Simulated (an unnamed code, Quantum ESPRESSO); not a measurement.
# 1T-ZrSSe, 1 layer: the dipole at a withheld member of a series

Method. Quantum ESPRESSO 7.5, PBE, PseudoDojo fully relativistic norm-conserving. Cell and atoms are relaxed without a field with a D3(BJ) correction and then held. Sawtooth field with dipole correction, 17 Å of vacuum in the starting cell, Fermi-Dirac smearing of 0.002 Ry; bands along a path at each field. Spin-orbit coupling with fully relativistic files. The series steps the field along the normal.

```tsv
field along the normal	dipole (e Å)
0 V/Å	0.0035
0.1 V/Å	0.0362
0.2 V/Å	0.0690
0.3 V/Å	0.1018
```

To predict: What is the dipole at 0.4 V/Å?

By hand: The rows at 0.2 V/Å and 0.3 V/Å give a slope of (0.1018 − (0.0690))/(0.3 − (0.2)) = 0.328, so a straight line gives 0.1346 e Å. A parabola through these and the row at 0.1 V/Å gives 0.1346 e Å.

What the calculation gave: 0.1346 e Å. The line misses by 0.0000 and the parabola by 0.0000 e Å. Both misses are under 5 % of the step from the nearer row.

**Limits.** Ions are held; semilocal gaps are too small; in strong fields empty levels can belong to the vacuum; one stacking. Members without a usable value, or on the other side of zero field or charge, are not listed.

Measured cost of this study's runs, whether or not they are used above (ZrSeS, 3 atoms), all on 4 MPI ranks of Arm Neoverse V1, shared host:

| program | run | level | k-mesh | cutoff | runs | wall time |
| --- | --- | --- | --- | --- | --- | --- |
| Quantum ESPRESSO's pw.x | SCF | PBE, spin-orbit | 6×6×1 | 78 Ry | 7 | 2.6 to 3.6 min each |
| Quantum ESPRESSO's pp.x | post-processing | PBE | – | – | 7 | 1 s each |
| Quantum ESPRESSO's pw.x | bands at fixed density | PBE, spin-orbit | – | 78 Ry | 7 | 2.5 min each |

Each time is that of one step. Some steps read the files of earlier runs, which need not all be listed here.

[Logs are printed without paths, hosts, clocks, repeated set-up lines and the standing remarks that a program may print on its own settings, such as how far it seeks lower states.]
